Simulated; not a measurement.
# Simulated STM of Nb(100)-(2x1) missing row, part 3 of 3

Wanted: filled- and empty-state images of Nb(100)-(2x1) missing row.

Plane-wave DFT, PBE, built-in PAW (the session's first sound run).

So far, work function, upper face (eV): step 2 (relaxing the slab) 3.58; step 3 (band densities for the images) 3.55.

**4. The same run with other settings**

Level of this step: plane-wave DFT, PBE, built-in PAW; Tersoff-Hamann images.

A run with a changed input: it repeats the earlier run that gave the images with kpoints.mp_grid.grid from [10, 18, 1] to [3, 5, 1]; its output block differs too.

Contents of input.yaml:

```yaml
crystal:
  lattice:
    - [6.6, 0.0, 0.0]
    - [0.0, 3.3, 0.0]
    - [0.0, 0.0, 23.6]
  atoms:
    - { symbol: Nb, position: [0.0, 0.0, 0.3601694915] }
    - { symbol: Nb, position: [0.5, 0.0, 0.3601694915] }
    - { symbol: Nb, position: [0.25, 0.5, 0.4300847458] }
    - { symbol: Nb, position: [0.75, 0.5, 0.4300847458] }
    - { symbol: Nb, position: [0.0, 0.0, 0.4969611227] }
    - { symbol: Nb, position: [0.5, 0.0, 0.4995465248] }
    - { symbol: Nb, position: [0.2426331025, 0.5, 0.5704240289] }
    - { symbol: Nb, position: [0.7573668975, 0.5, 0.5704240289] }
    - { symbol: Nb, position: [0.0, 0.0, 0.6274865278] }
kpoints:
  mp_grid: { grid: [3, 5, 1] }
hamiltonian:
  xc: pbe
scf:
  occupations: { method: fermi_dirac, width: 0.05 }
  convergence: { dr2_threshold: 1.0e-09 }
  n_extra_bands: 20
efield:
  axis: 3
  dipole_correction: true
  ramp_position: 0.97
  ramp_width: 0.06
output:
  band_densities: [{ e_range: [-0.4, 0] }, { e_range: [0, 0.4] }]
  write_potential: true
  write_density: true
  volumetric_format: npy
```

The run is started by

```console
$ dft run input.yaml --threads 2 --pin off --max-ram 3072MiB --backend cpu --events-out ev --progress --plain --runs-dir out
```

Numbers of over 12 decimals in the logs are rounded to 6 here.

The log of the run:

```text
[...]
Crystal: 9 atoms, lattice volume = 514.008 Å³
Basis set: ecut = 420 eV, 10107 PW (Γ)
Bands: 79, of which v1, the nominal top of the filled ones, is band 59 counted from 1 (58 counted from 0)
Symmetry: 4 space group operations
[...]
k-points: 6 of 15
[...]
SCF iter   1: F=—  HF=-40963.838416 eV  |F-HF|=—  |Δ(HF+E_count)|=         —  Δρ=7.42e-3  dr2=4.36e0  ethr=1.77e-3  p=0.011 e·Å  D=3.84e-3 V/Å  ΔV_dip=-0.09 eV  dr2_dipole=1.19e0  V_vac-E_F(+/−)=3.93/4.02 eV  ⟨swp⟩=9.7  Hψ=2202  notcnv=0  defer=6
[...]
SCF iter  11: F=-40963.714508 eV  HF=-40963.714508 eV  |F-HF|=4.15e-10  |Δ(HF+E_count)|=  4.73e-10  Δρ=1.64e-7  dr2=7.25e-10  ethr=1.00e-12  p=0.010 e·Å  D=3.47e-3 V/Å  ΔV_dip=-0.08 eV  dr2_dipole=1.12e-10  V_vac-E_F(+/−)=3.60/3.68 eV  ⟨swp⟩=13.3  Hψ=1559  notcnv=0
SCF 1 converged in 11 iterations: F = -40963.714508 eV  dr2 = 7.25e-10
[...]
SCF converged after 11 iterations
Free energy (F): -40963.714508 eV
[...]
Internal energy: -40963.625376 eV  (E = F + TS)
E sigma→0 (E₀):  -40963.669942 eV
Entropy (-TS):   -0.089131 eV (-9.903 meV/atom)
Fermi energy:    3.274652 eV
Dipole field:    D = 0.003465 V/Å  (p = 0.009844 e·Å, saw-weighted, corrected)
Work function:   Φ+ = 3.6004 eV   Φ− = 3.6821 eV
[...]
--- Band table (eV; the first three rows and the last of 6) ---
  k-point 0: bands = [... 55 lower, 3.2729, 3.3979, 3.4773, 3.4798, 3.5015, 3.7351, 3.7698, 3.7805, ... 16 higher]
  k-point 1: bands = [... 55 lower, 2.9836, 2.9838, 3.2894, 3.2975, 3.5174, 3.7982, 3.9397, 3.9989, ... 16 higher]
  k-point 2: bands = [... 55 lower, 2.8633, 3.0007, 3.0887, 3.4962, 3.8353, 3.9654, 4.0684, 4.2502, ... 16 higher]
  k-point 5: bands = [... 55 lower, 2.6391, 3.0185, 3.1172, 3.1394, 3.2884, 3.6858, 3.8615, 3.9962, ... 16 higher]
--- Band densities, each state counted as filled ---
  window                                       electrons  max residual (eV)  cut levels
  e_range: [-0.4, 0]                            4.933333             3.4e-6           0
  e_range: [0, 0.4]                             4.533333             2.9e-5           0
```

Wall time 35 s (2 threads of Arm Neoverse N1, shared host); peak memory 0.81 GiB.

```tsv
quantity	this run	earlier run	difference
work function, upper face (eV)	3.600	3.552	0.048
work function, lower face (eV)	3.682	3.706	-0.024
dipole along the normal (e·Å)	0.009844	0.01849	-0.0086
decay constant at -0.4 V (Å⁻¹)	1.036	1.014	0.022
decay constant at +0.4 V (Å⁻¹)	0.9069	0.9304	-0.023
```

What moves beyond 0.01 in its unit (for the dipole 0.5 % and 5e-5 e·Å): dipole along the normal (-0.00864 e·Å), work function, upper face (+0.048 eV), work function, lower face (-0.0238 eV), decay constant at +0.4 V (-0.0234 Å⁻¹) and decay constant at -0.4 V (+0.0219 Å⁻¹).

The change shows in the results, which are not taken further.

**5. A changed input: efield.amplitude = -0.05**

Another changed input: it repeats the earlier run that gave the images with efield.amplitude to -0.05; its output block differs too.

input.yaml: that of step 4 with these lines changed.

```diff
@@ -16,3 +16,3 @@
 kpoints:
-  mp_grid: { grid: [3, 5, 1] }
+  mp_grid: { grid: [10, 18, 1] }
 hamiltonian:
@@ -28,2 +28,3 @@
   ramp_width: 0.06
+  amplitude: -0.05
 output:
```

The log of the run:

```text
[...]
Crystal: 9 atoms, lattice volume = 514.008 Å³
Basis set: ecut = 420 eV, 10107 PW (Γ)
Bands: 79, of which v1, the nominal top of the filled ones, is band 59 counted from 1 (58 counted from 0)
Symmetry: 4 space group operations
[...]
k-points: 60 of 180
[...]
SCF iter   1: F=—  HF=-40974.465780 eV  |F-HF|=—  |Δ(HF+E_count)|=         —  Δρ=5.52e-2  dr2=1.05e2  ethr=3.10e-3  p=-0.055 e·Å  D=-1.94e-2 V/Å  ΔV_dip=0.46 eV  dr2_dipole=4.45e0  V_vac-E_F(+/−)=6.07/6.70 eV  ⟨swp⟩=9.7  Hψ=22991  notcnv=0  defer=115
[...]
SCF iter  16: F=-40963.684274 eV  HF=-40963.684274 eV  |F-HF|=1.75e-10  |Δ(HF+E_count)|=  3.86e-10  Δρ=1.07e-7  dr2=2.69e-10  ethr=1.00e-12  p=-0.044 e·Å  D=-1.55e-2 V/Å  ΔV_dip=0.37 eV  dr2_dipole=3.66e-12  V_vac-E_F(+/−)=3.23/3.95 eV  ⟨swp⟩=17.5  Hψ=18976  notcnv=0
SCF 1 converged in 16 iterations: F = -40963.684274 eV  dr2 = 2.69e-10
[...]
SCF converged after 16 iterations
Free energy (F): -40963.684274 eV
[...]
Internal energy: -40963.585230 eV  (E = F + TS)
E sigma→0 (E₀):  -40963.634752 eV
Entropy (-TS):   -0.099044 eV (-11.005 meV/atom)
Fermi energy:    3.315796 eV
Dipole field:    D = -0.015505 V/Å  (p = -0.044043 e·Å, saw-weighted, corrected)
Work function:   not extracted (applied field tilts the vacuum); planar V_es + V_field profile in the machine report
[...]
--- Band table (eV; the first three rows and the last of 60) ---
  k-point 0: bands = [... 55 lower, 3.2681, 3.4225, 3.4737, 3.4789, 3.4857, 3.7303, 3.7682, 3.7827, ... 16 higher]
  k-point 1: bands = [... 55 lower, 3.3160, 3.3850, 3.4521, 3.4950, 3.5007, 3.5721, 3.8499, 3.8705, ... 16 higher]
  k-point 2: bands = [... 55 lower, 3.1828, 3.3259, 3.3268, 3.5154, 3.6329, 3.7505, 3.8803, 3.9852, ... 16 higher]
  k-point 59: bands = [... 55 lower, 2.9280, 3.0792, 3.2671, 3.3885, 3.4319, 3.5976, 3.6327, 4.1457, ... 16 higher]
--- Band densities, each state counted as filled ---
  window                                       electrons  max residual (eV)  cut levels
  e_range: [-0.4, 0]                            4.444444             4.9e-6           0
  e_range: [0, 0.4]                             5.322222             3.4e-5           0
```

The job ended after 8.1 min (2 threads; peak memory 2.5 GiB).

This step gave:

* energy at zero smearing: -40963.6348 eV
* dipole along the normal: -0.04404 e·Å
* decay constant at -0.4 V: 0.9918 Å⁻¹
* decay constant at +0.4 V: 0.9073 Å⁻¹

```tsv
quantity	this run	earlier run	difference
dipole along the normal (e·Å)	-0.04404	0.01849	-0.063
decay constant at -0.4 V (Å⁻¹)	0.9918	1.014	-0.022
decay constant at +0.4 V (Å⁻¹)	0.9073	0.9304	-0.023
```

The applied field differs between the two, so the dipoles differ in any case.

Besides the dipole, what moves beyond 0.01 in its unit (for the dipole 0.5 % and 5e-5 e·Å): decay constant at +0.4 V (-0.023 Å⁻¹) and decay constant at -0.4 V (-0.0223 Å⁻¹).

**6. Summary of results**

```yaml
work_function: 3.55 eV
filled_states_sample_bias_minus_0p05_v_setpoint_the_mean_density_at_4_a: corrugation 1.7 Å, highest 1.6 Å off the nearest upper atom (Nb)
filled_states_sample_bias_minus_0p4_v_setpoint_the_mean_density_at_4_a: corrugation 1.3 Å, highest 1.6 Å off the nearest upper atom (Nb)
filled_states_sample_bias_minus_1p2_v_setpoint_the_mean_density_at_2p5_a: corrugation 1.2 Å, highest 1.6 Å off the nearest upper atom (Nb)
filled_states_sample_bias_minus_1p2_v_setpoint_the_mean_density_at_4_a: corrugation 0.88 Å, highest 1.6 Å off the nearest upper atom (Nb)
empty_states_sample_bias_plus_0p05_v_setpoint_the_mean_density_at_4_a: corrugation 1.4 Å, highest 1.6 Å off the nearest upper atom (Nb)
empty_states_sample_bias_plus_0p4_v_setpoint_the_mean_density_at_4_a: corrugation 1.0 Å, highest 1.6 Å off the nearest upper atom (Nb)
empty_states_sample_bias_plus_1p2_v_setpoint_the_mean_density_at_4_a: corrugation 0.95 Å, highest 1.6 Å off the nearest upper atom (Nb)
```

In words: The bright spots lie over a site between the upper atoms in the filled states and over a site between the upper atoms in the empty states, with corrugations from 0.88 to 1.7 Å. Between 3 and 5 Å the density falls as exp(−2κz) with κ from 0.88 to 1.05 Å⁻¹, so the current drops by a factor of 5.8 to 8.2 per ångström. Windows of 0.1 eV or less hold few states of the mesh, so their images are sensitive to sampling. The Tersoff-Hamann model takes an s-wave tip and leaves out forces between tip and sample. Images nearer than 3 Å are at the edge of what it can describe. The in-plane cell was held at the value typed in, not relaxed. Spin-orbit coupling is left out.

[Logs are printed without paths, hosts, clocks, repeated set-up lines and the standing remarks that a program may print on its own settings, such as how far it seeks lower states.]

[Hosts, paths, dates, database ids (printed as entryN), source tags and the programs' standing remarks are cut or masked in the printed files.]
